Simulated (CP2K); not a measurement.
# Core excitations of trifluoromethylacetaldehyde

Aim: the absorption lines of gas-phase trifluoromethylacetaldehyde (F K edge), atom by atom, and how they depend on functional, basis and the core-level correction.

Main program and level: CP2K 2026.2; linear-response TDDFT with core-valence separation, all-electron GAPW.

This is a report of a sequence of runs, with most program output left out.

**1. Set-up**

Bond lengths: O1–C2 1.228 Å, C2–C3 1.493 Å, C3–C4 1.498 Å, C4–F5 1.351 Å, C4–F6 1.351 Å, C4–F7 1.348 Å, C2–H8 1.104 Å, C3–H9 1.094 Å, C3–H10 1.094 Å. Angles: O1–C2–C3 122.7°, O1–C2–H8 120.4°, C3–C2–H8 116.7°, C2–C3–C4 107.7°, C2–C3–H9 109.7°, C2–C3–H10 108.6°, C4–C3–H9 111.0°, C4–C3–H10 110.8°, H9–C3–H10 109.1°, C3–C4–F5 110.6°, C3–C4–F6 111.1°, C3–C4–F7 112.0°, F5–C4–F6 107.4°, F5–C4–F7 107.7°.

**2. Geometry**

The start structure is a rough guess, built from the bonding pattern.

Contents of run.inp:

```
&GLOBAL
  PROJECT mol
  RUN_TYPE GEO_OPT
  PRINT_LEVEL LOW
  PREFERRED_DIAG_LIBRARY SCALAPACK
&END GLOBAL
&MOTION
  &GEO_OPT
    OPTIMIZER BFGS
    MAX_ITER 60
    MAX_FORCE 6.0E-4
    MAX_DR 6.0E-3
    RMS_DR 3.0E-3
  &END GEO_OPT
&END MOTION
&FORCE_EVAL
  &DFT
    BASIS_SET_FILE_NAME BASIS_MOLOPT_UZH
    POTENTIAL_FILE_NAME POTENTIAL_UZH
    CHARGE 0
    &MGRID
      CUTOFF 320
      REL_CUTOFF 40
    &END MGRID
    &SCF
      EPS_SCF 1.0E-6
      MAX_SCF 60
    &END SCF
    &XC
      &XC_FUNCTIONAL PBE
      &END XC_FUNCTIONAL
    &END XC
  &END DFT
  &SUBSYS
    &CELL
      ABC 12 12 12
      PERIODIC XYZ
    &END CELL
    &TOPOLOGY
      &CENTER_COORDINATES
      &END CENTER_COORDINATES
    &END TOPOLOGY
    &COORD
      O     2.367000    0.143500   -0.542700
      C     1.326200    0.316400    0.085400
      C     0.172300   -0.627600    0.009600
      C    -1.079000    0.189800   -0.083300
      F    -2.164500   -0.611300   -0.158900
      F    -1.230800    0.973600    1.006900
      F    -1.081100    0.986200   -1.171000
      H     1.240100    1.148400    0.806100
      H     0.283100   -1.274900   -0.865000
      H     0.166700   -1.244000    0.912900
    &END COORD
    &KIND O
      BASIS_SET TZV2P-MOLOPT-PBE-GTH-q6
      POTENTIAL GTH-PBE-q6
    &END KIND
    &KIND C
      BASIS_SET TZV2P-MOLOPT-PBE-GTH-q4
      POTENTIAL GTH-PBE-q4
    &END KIND
    &KIND F
      BASIS_SET TZV2P-MOLOPT-PBE-GTH-q7
      POTENTIAL GTH-PBE-q7
    &END KIND
    &KIND H
      BASIS_SET TZV2P-MOLOPT-PBE-GTH-q1
      POTENTIAL GTH-PBE-q1
    &END KIND
  &END SUBSYS
&END FORCE_EVAL
```

On the command line:

```sh
$ OMP_NUM_THREADS=2 cp2k.psmp -i run.inp -o run.out
```

Wall time 5.9 min (2 threads of Arm Neoverse V1, shared host); peak memory 1 GiB.

The optimisation converged. Bond lengths (Å): O1–C2 1.214, C2–C3 1.516, C3–C4 1.511, C4–F5 1.367, C4–F6 1.376, C4–F7 1.374, C–H 1.096 to 1.115.

**3. F K edge, PBEh(45%), aug-cc-pVDZ**

One atom of each bonding pattern is excited: F5 (bonded to C). In this conformer some atoms with the same bonds differ in their surroundings; their lines aren't computed.

Contents of run.inp:

```
&GLOBAL
  PROJECT mol
  RUN_TYPE ENERGY
  PRINT_LEVEL LOW
  PREFERRED_DIAG_LIBRARY SCALAPACK
&END GLOBAL
&FORCE_EVAL
  &DFT
    BASIS_SET_FILE_NAME EMSL_BASIS_SETS
    POTENTIAL_FILE_NAME POTENTIAL
    AUTO_BASIS RI_XAS MEDIUM
    CHARGE 0
    &MGRID
      CUTOFF 300
      REL_CUTOFF 50
      NGRIDS 5
    &END MGRID
    &QS
      METHOD GAPW
    &END QS
    &POISSON
      PERIODIC NONE
      PSOLVER WAVELET
    &END POISSON
    &SCF
      SCF_GUESS ATOMIC
      EPS_SCF 1.0E-07
      MAX_SCF 60
    &END SCF
    &XC
      &XC_FUNCTIONAL
        &HYB_GGA_XC_PBEH
          _BETA 0.45
        &END HYB_GGA_XC_PBEH
      &END XC_FUNCTIONAL
      &HF
        FRACTION 0.45
        &MEMORY
          MAX_MEMORY 4800
        &END MEMORY
      &END HF
    &END XC
    &XAS_TDP
      &DONOR_STATES
        DEFINE_EXCITED BY_INDEX
        ATOM_LIST 5
        STATE_TYPES 1s
        N_SEARCH 7
        LOCALIZE
      &END DONOR_STATES
      TAMM_DANCOFF T
      N_EXCITED 30
      GRID F 150 200
      &KERNEL
        RI_REGION 3
        &XC_FUNCTIONAL
          &HYB_GGA_XC_PBEH
            _BETA 0.45
          &END HYB_GGA_XC_PBEH
        &END XC_FUNCTIONAL
        &EXACT_EXCHANGE
          FRACTION 0.45
        &END EXACT_EXCHANGE
      &END KERNEL
    &END XAS_TDP
    &LOCALIZE
    &END LOCALIZE
  &END DFT
  &SUBSYS
    &CELL
      ABC 13 13 13
      PERIODIC NONE
    &END CELL
    &TOPOLOGY
      &CENTER_COORDINATES
      &END CENTER_COORDINATES
    &END TOPOLOGY
    &COORD
      O     2.392965    0.171363   -0.576719
      C     1.390436    0.335131    0.088929
      C     0.195617   -0.593815   -0.002792
      C    -1.112455    0.158010   -0.076952
      F    -2.164025   -0.714642   -0.126703
      F    -1.278163    0.967482    1.023282
      F    -1.187157    0.965942   -1.185451
      H     1.308125    1.173446    0.819462
      H     0.296983   -1.252605   -0.872457
      H     0.157676   -1.210311    0.909401
    &END COORD
    &KIND O
      BASIS_SET aug-cc-pVDZ
      POTENTIAL ALL
    &END KIND
    &KIND C
      BASIS_SET aug-cc-pVDZ
      POTENTIAL ALL
    &END KIND
    &KIND F
      BASIS_SET aug-cc-pVDZ
      POTENTIAL ALL
    &END KIND
    &KIND H
      BASIS_SET aug-cc-pVDZ
      POTENTIAL ALL
    &END KIND
  &END SUBSYS
&END FORCE_EVAL
```

It took 76 s on 2 threads; peak memory 1.9 GiB.

188 basis functions. The leading line of an atom is its first one with 35 % of the strongest within 2.5 eV of its lowest line over the strength cut. The first lines with a strength over 0.0015, states within 0.01 eV together:

```csv
atom,energy (eV),states,"strength, one atom"
F5 (bonded to C),684.14,1,0.0294
,685.00,1,0.0059
,685.61,1,0.0071
,686.28,1,0.0035
,686.46,1,0.0034
,686.54,1,0.0069
,686.75,1,0.0030
```

On this uncorrected scale the thresholds (GW2X ionisation energy less its shift, from the run below) lie at F5 687.3 eV; lines above them are discretised continuum.

Broadened with Gaussians of full width 0.5 eV, alike atoms added (oscillator strength per eV; rows of zeros left out):

```csv
E (eV),sum
683.50,0.001
683.75,0.011
684.00,0.045
684.25,0.048
684.50,0.014
684.75,0.006
685.00,0.011
685.25,0.009
685.50,0.012
685.75,0.011
686.00,0.006
686.25,0.016
686.50,0.026
686.75,0.017
687.00,0.006
687.25,0.007
687.50,0.009
687.75,0.005
688.00,0.004
688.25,0.005
688.50,0.006
688.75,0.004
689.00,0.003
689.25,0.003
689.50,0.004
689.75,0.005
690.00,0.006
690.25,0.010
690.50,0.011
690.75,0.005
691.00,0.004
691.25,0.004
691.50,0.003
691.75,0.007
692.00,0.012
692.25,0.010
692.50,0.008
692.75,0.003
693.00,0.002
```

**4. GW2X correction, F K edge**

Changed: GW2X switched on. The orbitals of the earlier run with this functional and basis are copied in, so most of the SCF is skipped.

Changes to run.inp since step 3:

```diff
@@ -25,3 +25,3 @@
     &SCF
-      SCF_GUESS ATOMIC
+      SCF_GUESS RESTART
       EPS_SCF 1.0E-07
@@ -64,2 +64,4 @@
       &END KERNEL
+      &GW2X
+      &END GW2X
     &END XAS_TDP
```

Elapsed: 25 s, on 2 threads; peak memory 2 GiB.

The closing ENERGY line (-488.572 Ha) differs from the SCF total energy (-490.455 Ha); it is printed after the GW2X step and isn't used here.

Against PBEh(45%) in aug-cc-pVDZ, the leading line moves by +6.53 eV, to 690.67 eV.

```csv
atom,GW2X shift (eV),core ionisation energy (eV),leading line (eV),term value (eV)
F5,6.53,693.82,690.67,3.15
```

**5. Another functional, F K edge**

Changed: functional from PBEh(45%) to PBE.

Changes to run.inp since step 3:

```diff
@@ -31,12 +31,5 @@
       &XC_FUNCTIONAL
-        &HYB_GGA_XC_PBEH
-          _BETA 0.45
-        &END HYB_GGA_XC_PBEH
+        &PBE
+        &END PBE
       &END XC_FUNCTIONAL
-      &HF
-        FRACTION 0.45
-        &MEMORY
-          MAX_MEMORY 4800
-        &END MEMORY
-      &END HF
     &END XC
@@ -56,9 +49,5 @@
         &XC_FUNCTIONAL
-          &HYB_GGA_XC_PBEH
-            _BETA 0.45
-          &END HYB_GGA_XC_PBEH
+          &PBE
+          &END PBE
         &END XC_FUNCTIONAL
-        &EXACT_EXCHANGE
-          FRACTION 0.45
-        &END EXACT_EXCHANGE
       &END KERNEL
```

It took 46 s on 2 threads; peak memory 1.2 GiB; 72 s of CPU time.

For F5 the rule picks another line of the list in the two runs, so no shift is given.

**6. Another basis, F K edge**

Changed: basis from aug-cc-pVDZ to 6-31G*.

Changes to run.inp since step 3:

```diff
@@ -90,3 +90,3 @@
     &KIND O
-      BASIS_SET aug-cc-pVDZ
+      BASIS_SET 6-31G*
       POTENTIAL ALL
@@ -94,3 +94,3 @@
     &KIND C
-      BASIS_SET aug-cc-pVDZ
+      BASIS_SET 6-31G*
       POTENTIAL ALL
@@ -98,3 +98,3 @@
     &KIND F
-      BASIS_SET aug-cc-pVDZ
+      BASIS_SET 6-31G*
       POTENTIAL ALL
@@ -102,3 +102,3 @@
     &KIND H
-      BASIS_SET aug-cc-pVDZ
+      BASIS_SET 6-31G*
       POTENTIAL ALL
```

Wall time 40 s (2 threads); peak memory 1.2 GiB.

Against PBEh(45%) in aug-cc-pVDZ, the leading line moves by -0.15 eV, to 683.99 eV. The next line of F5 over the strength cut lies 1.06 eV higher, against 0.86.

```csv
atom,energy (eV),states,"strength, one atom"
F5 (bonded to C),683.99,1,0.0284
,685.05,1,0.0156
,686.83,1,0.0075
,687.84,1,0.0040
```

**7. The F K edge level by level**

```csv
level,exact exchange (%),F5 (eV)
PBE,0,664.78*
PBEh(45%),45,684.14
PBEh(45%) + GW2X,45,690.67
```

Leading lines; a star marks one with a weaker line over the strength cut below it.

**8. Results**

| Property | Result |
| --- | --- |
| F 1s ionisation energy, PBEh(45%) + GW2X | F5 693.82 eV |
| F K edge, leading lines, PBEh(45%) + GW2X | F5 690.67 eV |

**Reading.** Lines are vertical, at one geometry, with no vibrational structure. GW2X ionisation energies and lines can be off by 1 to 2 eV either way, and a good line position may hide errors that cancel. Atoms with the same bonds but other surroundings in this conformer are left out. These values hold no scalar relativity, about 0.7 eV for F 1s. Rydberg lines, and the discretised continuum above threshold, depend on the basis and the box.

[Logs are printed without paths, hosts, clocks, repeated set-up lines and the standing remarks that a program may print on its own settings, such as how far it seeks lower states.]

[Hosts, paths, dates, database ids (printed as entryN), source tags and the programs' standing remarks are cut or masked in the printed files.]
